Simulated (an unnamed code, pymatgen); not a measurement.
# GaAs2Pb: diffraction from a script

Aim: the powder lines of GaAs2Pb, from the structure by a short script. The structure is made up (other elements in a known structure type) and was relaxed with DFT (r2SCAN) in that symmetry; it need not be stable.

Library: pymatgen 2026.9.24; kinematic powder X-ray diffraction, neutral independent atoms without anomalous dispersion, Lorentz-polarisation factor of an unpolarised beam without monochromator. For the neutron runs: kinematic powder neutron diffraction, constant wavelength, bound coherent scattering lengths of natural elements, Lorentz factor 1/(sin² θ cos θ), nuclear scattering alone.

## Run 1: Cu Kα1 X-rays, λ = 1.54056 Å

File sample.cif:

```cif
data_sample
_cell_length_a 4.21876
_cell_length_b 4.21876
_cell_length_c 6.38136
_cell_angle_alpha 90.0000
_cell_angle_beta 90.0000
_cell_angle_gamma 90.0000
_space_group_name_H-M_alt 'P-4m2'
_space_group_IT_number 115
loop_
_space_group_symop_operation_xyz
  'x,y,z'
  'y,-x,-z'
  '-x,-y,z'
  '-y,x,-z'
  '-x,y,z'
  '-y,-x,-z'
  'x,-y,z'
  'y,x,-z'
loop_
_atom_site_label
_atom_site_type_symbol
_atom_site_fract_x
_atom_site_fract_y
_atom_site_fract_z
_atom_site_occupancy
  Pb1 Pb 0.000000 0.000000 0.500000 1
  As1 As 0.000000 0.500000 0.20839 1
  Ga1 Ga 0.500000 0.500000 0.000000 1
```

run.py:

```python
from pymatgen.analysis.diffraction.xrd import XRDCalculator
from pymatgen.core import Structure

s = Structure.from_file("sample.cif")
print(s.composition.formula, "|", len(s), "sites | density %.3f g/cm^3" % s.density)
calc = XRDCalculator(wavelength="CuKa1")
pat = calc.get_pattern(s, two_theta_range=(0, 50))
from math import pi
print("  2theta        Q        d        I  hkl")
for tt, d, i, hkls in zip(pat.x, pat.d_hkls, pat.y, pat.hkls):
    if i >= 2:
        print(f"{tt:8.3f} {2 * pi / d:8.4f} {d:8.4f} {i:8.2f}  " + " ".join("(" + " ".join(map(str, h["hkl"])) + ")x%d" % h["multiplicity"] for h in hkls))
```

```console
$ python run.py
```

```text
Ga1 As2 Pb1 | 4 sites | density 6.240 g/cm^3
  2theta        Q        d        I  hkl
  13.866   0.9846   6.3814     7.25  (0 0 1)x2
  21.041   1.4893   4.2188    12.78  (1 0 0)x4
  25.286   1.7854   3.5192   100.00  (1 0 1)x8
  27.940   1.9692   3.1907     3.96  (0 0 2)x2
  29.928   2.1063   2.9831     4.90  (1 1 0)x4
  33.122   2.3250   2.7024    14.74  (1 1 1)x8
  35.238   2.4690   2.5448     9.93  (1 0 2)x8
  41.402   2.8834   2.1791    46.68  (1 1 2)x8
  42.461   2.9538   2.1271     3.73  (0 0 3)x2
  42.836   2.9787   2.1094    23.36  (2 0 0)x4
  47.851   3.3081   1.8993    16.25  (1 0 3)x8
  48.193   3.3303   1.8867     3.18  (2 1 0)x8
```

It took 1.3 s on 4 threads of Arm Neoverse V1 (shared host), peak memory 0.18 GiB.

12 lines are printed; the strongest is 101 at 25.29° (d = 3.519 Å).

## Run 2: neutrons of λ = 1.494 Å

File run.py:

```python
from pymatgen.analysis.diffraction.neutron import NDCalculator
from pymatgen.core import Lattice, Structure

s = Structure.from_spacegroup(
    "P-4m2", Lattice.tetragonal(4.21876, 6.38136),
    ["Pb", "As", "Ga"],
    [[0, 0, 0.5],
     [0, 0.5, 0.20839],
     [0.5, 0.5, 0]], tol=1e-3)
print(s.composition.formula, "|", len(s), "sites | density %.3f g/cm^3" % s.density)
calc = NDCalculator(wavelength=1.494, debye_waller_factors={"Pb": 0.87, "As": 1.2, "Ga": 1.17})
pat = calc.get_pattern(s, two_theta_range=(5, 60))
print("2theta      d       I   hkl x multiplicity")
for tt, d, i, hkls in zip(pat.x, pat.d_hkls, pat.y, pat.hkls):
    if i >= 0.5:
        print("%7.3f %7.4f %7.2f  " % (tt, d, i) + " ".join("(" + " ".join(map(str, h["hkl"])) + ")x%d" % h["multiplicity"] for h in hkls))
```

```console
$ python run.py
```

```text
Ga1 As2 Pb1 | 4 sites | density 6.240 g/cm^3
2theta      d       I   hkl x multiplicity
 20.398  4.2188    0.76  (1 0 0)x4
 24.510  3.5192  100.00  (1 0 1)x8
 27.079  3.1907    1.33  (0 0 2)x2
 29.003  2.9831    1.06  (1 1 0)x4
 32.093  2.7024    4.13  (1 1 1)x8
 34.140  2.5448    5.57  (1 0 2)x8
 40.096  2.1791   66.63  (1 1 2)x8
 41.119  2.1271    2.65  (0 0 3)x2
 41.481  2.1094   35.11  (2 0 0)x4
 46.319  1.8993   23.21  (1 0 3)x8
 48.771  1.8093   50.28  (2 1 1)x16
 50.241  1.7596    1.63  (2 0 2)x8
 51.102  1.7319    2.45  (1 1 3)x8
 54.771  1.6240    4.33  (2 1 2)x16
 55.840  1.5953    5.94  (0 0 4)x2
 59.833  1.4978    5.11  (2 0 3)x8
```

It took 1.3 s on 4 threads of Arm Neoverse V1, on a shared host, peak memory 0.18 GiB.

16 lines are printed; the strongest is 101 at 24.51° (d = 3.519 Å).

## Run 3: Cu Kα (mean) X-rays, λ = 1.54184 Å

run.py:

```python
from pymatgen.analysis.diffraction.xrd import XRDCalculator
from pymatgen.io.cif import CifParser

s = CifParser("sample.cif", occupancy_tolerance=1.01).parse_structures(primitive=False)[0]
print(s.composition.formula, "|", len(s), "sites | density %.3f g/cm^3" % s.density)
calc = XRDCalculator(wavelength="CuKa")
pat = calc.get_pattern(s, two_theta_range=(5, 70))
rows = sorted(zip(pat.y, pat.x, pat.d_hkls, pat.hkls), key=lambda r: -r[0])[:25]
print("the strongest lines\n     I   2theta       d  hkl")
for i, tt, d, hkls in rows:
    print("%6.1f %8.3f %7.4f  " % (i, tt, d) + " ".join("(" + " ".join(map(str, h["hkl"])) + ")x%d" % h["multiplicity"] for h in hkls))
```

```console
$ python run.py
```

```text
Ga1 As2 Pb1 | 4 sites | density 6.240 g/cm^3
the strongest lines
     I   2theta       d  hkl
 100.0   25.308  3.5192  (1 0 1)x8
  46.7   41.438  2.1791  (1 1 2)x8
  31.1   50.440  1.8093  (2 1 1)x16
  23.4   42.873  2.1094  (2 0 0)x4
  16.3   47.893  1.8993  (1 0 3)x8
  14.7   33.150  2.7024  (1 1 1)x8
  12.8   21.058  4.2188  (1 0 0)x4
  12.4   66.211  1.4115  (2 1 3)x16
   9.9   35.268  2.5448  (1 0 2)x8
   7.7   62.243  1.4916  (2 2 0)x4
   7.3   13.877  6.3814  (0 0 1)x2
   6.3   68.300  1.3733  (3 0 1)x8
   5.3   56.680  1.6240  (2 1 2)x16
   5.0   61.955  1.4978  (2 0 3)x8
   4.9   29.954  2.9831  (1 1 0)x4
   4.0   27.964  3.1907  (0 0 2)x2
   3.7   42.498  2.1271  (0 0 3)x2
   3.3   57.793  1.5953  (0 0 4)x2
   3.2   48.235  1.8867  (2 1 0)x8
   3.1   51.968  1.7596  (2 0 2)x8
   3.0   62.213  1.4922  (1 0 4)x8
   2.8   66.459  1.4068  (1 1 4)x8
   1.9   45.278  2.0028  (2 0 1)x8
   1.3   69.576  1.3512  (2 2 2)x8
   0.7   64.117  1.4524  (2 2 1)x8
```

Run time: 1.3 s on 4 threads of Arm Neoverse V1, with other jobs on the host, peak memory 0.18 GiB.

25 lines are printed; the strongest is 101 at 25.31° (d = 3.519 Å).

**Reading.** The cell of run 1 is tetragonal, P-4m2. In the true structure no condition holds for general hkl: the lattice is primitive. The space group sets no further condition on zones or rows. Absences alone leave P4, P-4, P4/m, P422, P4mm, P-42m, P-4m2 and P4/mmm; intensities must choose among them.

[Logs are printed without paths, hosts, clocks, repeated set-up lines and the standing remarks that a program may print on its own settings, such as how far it seeks lower states.]

[A formula made up here can match a known compound.]
